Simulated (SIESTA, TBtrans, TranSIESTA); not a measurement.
# Transport through 2 Pd atoms in a Nb chain, part 2 of 2

How does 2 Pd atoms in a Nb chain carry current as the voltage rises? The current runs along the third cell vector; the first and last atoms are layers of the leads.

SIESTA 5.4.2, TranSIESTA 5.4.2 and TBtrans 5.4.2; PBE, numerical atomic orbitals (DZP), PseudoDojo norm-conserving files converted to PSML; Green functions with half-infinite leads (the session's first sound run).

So far, transmission at the Fermi level: 1.40 in steps 4, 6 and 8.

In doubt: a PseudoDojo file used here is known to give poor structures and forces (steps 5, 6, 7, 8, 9, 10, 11, 13), which bears on pressures, cells, forces and phonons.

## Step 10: Transmission and current under bias, bias 0.4 V

This step: PBE, numerical atomic orbitals (DZP), PseudoDojo norm-conserving files converted to PSML; open system by non-equilibrium Green functions (TBtrans 5.4.2).

TBT.fdf reads:

```
TS.Voltage 0.4 eV
%block TBT.k
  1 0 0 0.0
  0 1 0 0.0
  0 0 1 0.0
%endblock TBT.k
%block TBT.Contour.line
  from -2.0125 eV to 2.0125 eV
  delta 0.025 eV
  method mid-rule
%endblock TBT.Contour.line
TBT.T.Bulk true
TBT.DOS.Gf true
TBT.T.Eig 3
TBT.Elecs.Eta 0.0001 eV
TBT.DOS.A true
TBT.Current.Orb true
%include DEV.fdf
```

Started as:

```bash
$ OMP_NUM_THREADS=1 mpirun -n 2 tbtrans TBT.fdf > main.tbt0.4.out
```

It took 5.3 s on 2 MPI ranks of Arm Neoverse V1, shared host; peak memory 0.2 GiB.

One spin; bias 0.4 V. Transmission against energy, zero at the mean Fermi level:

```csv
energy (eV),transmission
-2.000,1.38
-1.800,1.26
-1.600,1.15
-1.400,1.09
-1.200,1.58
-1.000,1.68
-0.800,1.65
-0.600,1.59
-0.400,1.52
-0.200,1.45
0.000,1.39
0.200,1.33
0.400,1.28
0.600,1.24
0.800,1.21
1.000,1.18
1.200,1.17
1.400,1.15
1.600,1.05
1.800,1.01
2.000,1.01
```

The current is 43.2 μA for both spins, so I/V is 1.39 G0. TBtrans prints one spin, half of that.

## Step 11: The open system under bias, bias 0.7 V

This step: PBE, numerical atomic orbitals (DZP), PseudoDojo norm-conserving files converted to PSML; open system by non-equilibrium Green functions (TranSIESTA 5.4.2).

The bias moves on to 0.7 V from the last converged density.

DEV.fdf reads:

```
SystemLabel DEV
NumberOfAtoms 14
NumberOfSpecies 2
%block ChemicalSpeciesLabel
  1 41 Nb
  2 46 Pd
%endblock ChemicalSpeciesLabel
LatticeConstant 1.0 Ang
%block LatticeVectors
  9.000000 0.000000 0.000000
  0.000000 9.000000 0.000000
  0.000000 0.000000 33.092000
%endblock LatticeVectors
AtomicCoordinatesFormat Ang
%block AtomicCoordinatesAndAtomicSpecies
  4.500000 4.500000 1.175000 1
  4.500000 4.500000 3.525000 1
  4.500000 4.500000 5.875000 1
  4.500000 4.500000 8.225000 1
  4.500000 4.500000 10.575000 1
  4.500000 4.500000 12.925000 1
  4.500000 4.500000 15.296000 2
  4.500000 4.500000 17.796000 2
  4.500000 4.500000 20.167000 1
  4.500000 4.500000 22.517000 1
  4.500000 4.500000 24.867000 1
  4.500000 4.500000 27.217000 1
  4.500000 4.500000 29.567000 1
  4.500000 4.500000 31.917000 1
%endblock AtomicCoordinatesAndAtomicSpecies
XC.Functional GGA
XC.Authors PBE
PAO.BasisSize DZP
PAO.EnergyShift 0.01 Ry
PAO.SplitNorm 0.15
Mesh.Cutoff 300 Ry
ElectronicTemperature 300 K
Spin non-polarized
MaxSCFIterations 120
SCF.MustConverge true
SCF.DM.Tolerance 0.002
SCF.H.Tolerance 0.03 eV
TS.SCF.DM.Tolerance 0.0001
TS.SCF.H.Tolerance 3.675e-04 Ry
SCF.Mixer.Method Pulay
SCF.Mixer.Weight 0.1
SCF.Mixer.History 4
WriteMullikenPop 1
%block kgrid.MonkhorstPack
  1 0 0 0.0
  0 1 0 0.0
  0 0 5 0.0
%endblock kgrid.MonkhorstPack
%block TS.Elecs
  Left
  Right
%endblock TS.Elecs
%block TS.Elec.Left
  HS ELEC.TSHS
  DM-init bulk
  chemical-potential Left
  semi-inf-direction -A3
  electrode-position 1
  bulk true
  Eta 0.0001 eV
  Out-of-core true
  tbt.Out-of-core false
%endblock TS.Elec.Left
%block TS.Elec.Right
  HS ELEC.TSHS
  DM-init bulk
  chemical-potential Right
  semi-inf-direction +A3
  electrode-position end -1
  bulk true
  Eta 0.0001 eV
  Out-of-core true
  tbt.Out-of-core false
%endblock TS.Elec.Right
%block TS.ChemPots
  Left
  Right
%endblock TS.ChemPots
%block TS.ChemPot.Left
  mu V/2
  contour.eq
    begin
      C-Left
      T-Left
    end
%endblock TS.ChemPot.Left
%block TS.Contour.C-Left
  part circle
  from -110.0 eV + V/2 to -10 kT + V/2
  points 40
  method g-legendre
%endblock TS.Contour.C-Left
%block TS.Contour.T-Left
  part tail
  from prev to inf
  points 10
  method g-fermi
%endblock TS.Contour.T-Left
%block TS.ChemPot.Right
  mu -V/2
  contour.eq
    begin
      C-Right
      T-Right
    end
%endblock TS.ChemPot.Right
%block TS.Contour.C-Right
  part circle
  from -110.0 eV - V/2 to -10 kT - V/2
  points 40
  method g-legendre
%endblock TS.Contour.C-Right
%block TS.Contour.T-Right
  part tail
  from prev to inf
  points 10
  method g-fermi
%endblock TS.Contour.T-Right
TS.Elecs.Neglect.Principal true
TS.Contours.Eq.Pole 2.5 eV
%block TS.Contours.nEq
  neq
%endblock TS.Contours.nEq
%block TS.Contour.nEq.neq
  part line
  from -|V|/2 - 5 kT to |V|/2 + 5 kT
  delta 0.02 eV
  method mid-rule
%endblock TS.Contour.nEq.neq
SaveElectrostaticPotential true
DM.UseSaveDM true
SolutionMethod transiesta
TS.Voltage 0.7 eV
TS.SCF.dQ.Converge false
TS.Contours.nEq.Eta 0.005 eV
```

Started as:

```bash
$ OMP_NUM_THREADS=1 mpirun -n 2 siesta DEV.fdf > main.scf0.7.out
```

Elapsed: 92 s, on 2 MPI ranks; peak memory 0.89 GiB.

The potential energy less that at 0 V, bias 0.7 V oscillates, so the rows of the table below give means over windows of 1 Å about each position, cut where the curve ends. Its maxima inside the range that stand out by 2 % of the span (Å: eV): 8.3: 0.356, 10.6: 0.378, 12.9: 0.393, 15.3: 0.188, 18.8: -0.137, 21.4: -0.262, 23.5: -0.310. Its minima: 5.0: 0.333, 9.6: 0.288, 11.7: 0.253, 14.2: 0.0979, 17.7: -0.226, 20.2: -0.392, 22.5: -0.378, 24.8: -0.368.

Electrostatic, mean over the points within 1.5 Å of the atoms' projections. Table of potential energy less that at 0 V, bias 0.7 V by z; means over each step:

```csv
z (Å),"potential energy less that at 0 V, bias 0.7 V (eV)"
0,0.349
1,0.346
2,0.342
3,0.338
4,0.335
5,0.334
6,0.337
7,0.349
8,0.354
9,0.321
10,0.324
11,0.319
12,0.287
13,0.351
14,0.141
15,0.163
16,0.111
17,-0.121
18,-0.207
19,-0.166
20,-0.348
21,-0.300
22,-0.317
23,-0.342
24,-0.332
25,-0.365
26,-0.357
27,-0.345
28,-0.340
29,-0.339
30,-0.341
31,-0.344
32,-0.348
33,-0.351
```

The open region is not held to a fixed charge; it ends 0.030 electron over neutrality, which can shift levels.

## Step 12: Comparing the runs

The runs compared:

```csv
bias (V),excess charge of the open region (e)
0.1,0.0332
0.2,0.0334
0.4,0.0324
0.7,0.0305
```

The potential energy less that at 0 V (0.1) oscillates, so the rows of the table below give means over windows of 2 Å about each position, cut where the curve ends. Its maxima inside the range that stand out by 2 % of the span (Å: eV): 8.3: 0.0507, 10.6: 0.0520, 12.9: 0.0536, 15.3: 0.0281, 18.8: -0.0162, 21.4: -0.0358, 23.5: -0.0422, 28.2: -0.0480. Its minima: 5.0: 0.0475, 9.6: 0.0411, 11.7: 0.0343, 14.2: 0.0140, 17.7: -0.0301, 20.2: -0.0557, 22.5: -0.0532, 24.7: -0.0515.

The runs together. Potential energy less that at 0 V against z; means over each step:

```csv
z (Å),0.1 (eV),0.2 (eV),0.4 (eV),0.7 (eV)
0,0.0497,0.0995,0.199,0.348
2,0.0487,0.0982,0.195,0.342
4,0.0477,0.0970,0.191,0.335
6,0.0483,0.0990,0.193,0.338
8,0.0498,0.104,0.200,0.350
10,0.0456,0.0976,0.185,0.326
12,0.0420,0.0892,0.174,0.309
14,0.0263,0.0552,0.109,0.187
16,0.0131,0.0266,0.0524,0.0851
18,-0.0238,-0.0491,-0.0993,-0.184
20,-0.0419,-0.0861,-0.170,-0.303
22,-0.0439,-0.0903,-0.178,-0.317
24,-0.0467,-0.0958,-0.190,-0.338
26,-0.0502,-0.102,-0.202,-0.356
28,-0.0481,-0.0975,-0.193,-0.340
30,-0.0485,-0.0978,-0.194,-0.341
32,-0.0496,-0.0995,-0.199,-0.348
```

## Step 13: Transmission and current under bias, bias 0.7 V

This step: PBE, numerical atomic orbitals (DZP), PseudoDojo norm-conserving files converted to PSML; open system by non-equilibrium Green functions (TBtrans 5.4.2).

Edit TBT.fdf of step 10 so:

```diff
@@ -1,2 +1,2 @@
-TS.Voltage 0.4 eV
+TS.Voltage 0.7 eV
 %block TBT.k
```

Started as:

```bash
$ OMP_NUM_THREADS=1 mpirun -n 2 tbtrans TBT.fdf > main.tbt0.7.out
```

The job ended after 5.2 s (2 MPI ranks; peak memory 0.2 GiB).

One spin; bias 0.7 V. Table of transmission by energy, zero at the mean Fermi level:

energy (eV), transmission and a bar from the least value:
```
   -2.000       1.32 ###############
   -1.900       1.27 ############
   -1.800       1.20 #########
   -1.700       1.15 #######
   -1.600       1.10 ####
   -1.500       1.06 ##
   -1.400       1.02 #
   -1.300       1.00 
   -1.200       1.04 ##
   -1.100       1.61 ############################
   -1.000       1.65 ##############################
   -0.975       1.65 ##############################
   -0.900       1.65 ##############################
   -0.800       1.63 #############################
   -0.700       1.60 ############################
   -0.600       1.57 ##########################
   -0.500       1.54 #########################
   -0.400       1.51 #######################
   -0.300       1.48 ######################
   -0.200       1.44 ####################
   -0.100       1.41 ###################
    0.000       1.38 #################
    0.100       1.35 ################
    0.200       1.32 ###############
    0.300       1.30 #############
    0.400       1.27 ############
    0.500       1.25 ###########
    0.600       1.24 ###########
    0.700       1.22 ##########
    0.800       1.21 #########
    0.900       1.19 #########
    1.000       1.18 ########
    1.100       1.17 ########
    1.200       1.16 #######
    1.300       1.15 #######
    1.400       1.11 #####
    1.500       1.01 
    1.600       1.01 
    1.700       1.01 
    1.800       1.01 
    1.900       1.01 
    2.000       1.01
```

The current is 75.0 μA for both spins, so I/V is 1.38 G0. TBtrans prints one spin, half of that.

## Step 14: Comparing the runs

The series side by side:

```csv
bias (V),"current (A, both spins)"
0.1,1.09e-5
0.2,2.17e-5
0.4,4.32e-5
0.7,7.50e-5
```

The runs together. Transmission against energy, zero at the mean Fermi level:

```csv
energy (eV),0.1,0.2,0.4,0.7
-2.000,1.40,1.39,1.38,1.32
-1.800,1.28,1.27,1.26,1.20
-1.600,1.20,1.18,1.15,1.10
-1.400,1.28,1.21,1.09,1.02
-1.200,1.64,1.63,1.58,1.04
-1.050,1.71,1.70,1.68,1.64
-1.025,1.71,1.70,1.68,1.65
-1.000,1.70,1.70,1.68,1.65
-0.975,1.70,1.70,1.68,1.65
-0.800,1.66,1.65,1.65,1.63
-0.600,1.59,1.59,1.59,1.57
-0.400,1.53,1.53,1.52,1.51
-0.200,1.46,1.46,1.45,1.44
0.000,1.40,1.40,1.39,1.38
0.200,1.34,1.34,1.33,1.32
0.400,1.28,1.28,1.28,1.27
0.600,1.24,1.24,1.24,1.24
0.800,1.21,1.21,1.21,1.21
1.000,1.18,1.18,1.18,1.18
1.200,1.17,1.17,1.17,1.16
1.400,1.15,1.15,1.15,1.11
1.600,1.12,1.12,1.05,1.01
1.800,1.01,1.01,1.01,1.01
2.000,1.01,1.01,1.01,1.01
```

## Step 15: Current against voltage

This step: PBE, numerical atomic orbitals (DZP), PseudoDojo norm-conserving files converted to PSML; open system by non-equilibrium Green functions (SIESTA post-processed).

The currents of all voltages are gathered, beside the estimate that a fixed zero-bias T(E) would give.

Table of current through one cell, both spins by bias:

```csv
bias (V),self-consistent (μA),from the zero-bias transmission (μA)
0.000,0,0
0.100,10.9,10.9
0.200,21.7,21.7
0.400,43.2,43.4
0.700,75.0,76.0
```

## Step 16: The electrode run with other settings

This step: PBE, numerical atomic orbitals (DZP), PseudoDojo norm-conserving files converted to PSML; periodic bulk run (SIESTA 5.4.2).

System of this step: principal layer of the lead. The cell holds 4 atoms: 4 Nb. Its edges and angles: a = 9.000 Å, b = 9.000 Å, c = 9.400 Å, α = 90.0°, β = 90.0°, γ = 90.0°. Vacuum lies along a and b. The structure's axis is c.

ELEC.fdf reads:

```
SystemLabel ELEC
NumberOfAtoms 4
NumberOfSpecies 2
%block ChemicalSpeciesLabel
  1 41 Nb
  2 46 Pd
%endblock ChemicalSpeciesLabel
LatticeConstant 1.0 Ang
%block LatticeVectors
  9.000000 0.000000 0.000000
  0.000000 9.000000 0.000000
  0.000000 0.000000 9.400000
%endblock LatticeVectors
AtomicCoordinatesFormat Ang
%block AtomicCoordinatesAndAtomicSpecies
  4.500000 4.500000 1.175000 1
  4.500000 4.500000 3.525000 1
  4.500000 4.500000 5.875000 1
  4.500000 4.500000 8.225000 1
%endblock AtomicCoordinatesAndAtomicSpecies
XC.Functional GGA
XC.Authors PBE
PAO.BasisSize DZP
PAO.EnergyShift 0.1 Ry
PAO.SplitNorm 0.15
Mesh.Cutoff 300 Ry
ElectronicTemperature 300 K
Spin non-polarized
MaxSCFIterations 60
SCF.MustConverge true
SCF.DM.Tolerance 0.0001
SCF.H.Tolerance 0.001 eV
SCF.Mixer.Method Pulay
SCF.Mixer.Weight 0.1
SCF.Mixer.History 10
WriteMullikenPop 1
%block kgrid.MonkhorstPack
  1 0 0 0.0
  0 1 0 0.0
  0 0 32 0.0
%endblock kgrid.MonkhorstPack
Diag.ParallelOverK true
TS.HS.Save true
TS.DE.Save true
```

Started as:

```bash
$ OMP_NUM_THREADS=1 mpirun -n 2 siesta ELEC.fdf > main.v0.lead.out
```

Wall time 6 s (2 MPI ranks); peak memory 0.43 GiB.

The run finished. A setting was moved off its sound value on purpose, so it serves as a test and not as the result.

The fault put into the input: orbitals cut far too short (shift = 0.1).

So large a shift cuts the orbitals short: each confined orbital is raised by that energy and loses its tail. 0.005 to 0.02 Ry is usual.

## Step 17: The junction at zero bias, case energy shift 0.1 Ry

This step: PBE, numerical atomic orbitals (DZP), PseudoDojo norm-conserving files converted to PSML; open system by non-equilibrium Green functions (TranSIESTA 5.4.2).

System of this step: 2 Pd atoms in a Nb chain. The cell holds 14 atoms: 12 Nb and 2 Pd. Its edges and angles: a = 9.000 Å, b = 9.000 Å, c = 33.092 Å, α = 90.0°, β = 90.0°, γ = 90.0°. Regions: left electrode layer, 4 atoms (4 Nb); scattering region, 6 atoms (4 Nb and 2 Pd); right electrode layer, 4 atoms (4 Nb). Vacuum lies along a and b. The structure's axis is c.

Changed here: energy shift 0.1 Ry. The electrode was run again at this level first.

Edit DEV.fdf of step 11 so:

```diff
@@ -33,3 +33,3 @@
 PAO.BasisSize DZP
-PAO.EnergyShift 0.01 Ry
+PAO.EnergyShift 0.1 Ry
 PAO.SplitNorm 0.15
@@ -38,3 +38,3 @@
 Spin non-polarized
-MaxSCFIterations 120
+MaxSCFIterations 60
 SCF.MustConverge true
@@ -43,6 +43,6 @@
 TS.SCF.DM.Tolerance 0.0001
-TS.SCF.H.Tolerance 3.675e-04 Ry
+TS.SCF.H.Tolerance 2.205e-04 Ry
 SCF.Mixer.Method Pulay
 SCF.Mixer.Weight 0.1
-SCF.Mixer.History 4
+SCF.Mixer.History 10
 WriteMullikenPop 1
@@ -93,3 +93,3 @@
   part circle
-  from -110.0 eV + V/2 to -10 kT + V/2
+  from -100.0 eV + V/2 to -10 kT + V/2
   points 40
@@ -113,3 +113,3 @@
   part circle
-  from -110.0 eV - V/2 to -10 kT - V/2
+  from -100.0 eV - V/2 to -10 kT - V/2
   points 40
@@ -137,3 +137,3 @@
 SolutionMethod transiesta
-TS.Voltage 0.7 eV
+TS.Voltage 0 eV
 TS.SCF.dQ.Converge false
```

Started as:

```bash
$ OMP_NUM_THREADS=1 mpirun -n 2 siesta DEV.fdf > main.v0.scf0.out
```

Wall time 56 s (2 MPI ranks); peak memory 0.79 GiB.

The run finished; it serves as a test, and its numbers are not taken as the result.

The two runs compared:

```csv
quantity,this run,sound run,difference
excess charge of the open region (e),-0.00566,0.0333,-0.0390
```

The two runs differ clearly in the excess charge of the open region: -0.00566 e against 0.0333 e.

## Step 18: T(E) at 0 V, case energy shift 0.1 Ry

This step: PBE, numerical atomic orbitals (DZP), PseudoDojo norm-conserving files converted to PSML; open system by non-equilibrium Green functions (TBtrans 5.4.2).

Edit TBT.fdf of step 13 so:

```diff
@@ -1,2 +1,2 @@
-TS.Voltage 0.7 eV
+TS.Voltage 0 eV
 %block TBT.k
```

Started as:

```bash
$ OMP_NUM_THREADS=1 mpirun -n 2 tbtrans TBT.fdf > main.v0.tbt0.out
```

Run time: 5.1 s. Hardware: 2 MPI ranks; peak memory 0.21 GiB.

The run finished; it serves as a test, and its numbers are not taken as the result.

Side by side:

```csv
quantity,this run,sound run,difference
transmission at the Fermi level,1.5337,1.4026,0.131
open channels of the lead,5.9925,5.9967,-0.00416
conductance (G₀),1.5309,1.4024,0.129
thermopower (μV/K),1.4990,1.7201,-0.221
```

The two runs differ clearly in the thermopower: 1.50 μV/K against 1.72 μV/K.

## Step 19: Results

```yaml
conductance_first_run: 1.40 G₀
current_at_0p7_v_first_run: 75.0 μA
```

**Reading.** The junction conducts 1.40 G0 at zero bias and carries 75.0 μA at 0.7 V. The junction passes 23 % of what the lead's channels allow. At 0.7 V the self-consistent current is 0.99 times what the zero-bias transmission gives. The geometry stands as built, unrelaxed; at zero bias the first case bears forces up to 1.9 eV/Å on atoms away from the electrode layers. No spin polarisation was allowed, although thin structures of Nb and Pd can carry moments. The leads are evenly spaced chains of single atoms, an idealisation: real ones can dimerise or buckle, and some carry moments. Of the session's 17 records, 2 are not shown: repeated electrode runs and relaxations, cycles of the same form as earlier ones, some side tests of settings, or summaries that rest on unsound runs.

[Logs are printed without paths, hosts, clocks, repeated set-up lines and the standing remarks that a program may print on its own settings, such as how far it seeks lower states.]

[Hosts, paths, dates, database ids (printed as entryN), source tags and the programs' standing remarks are cut or masked in the printed files.]
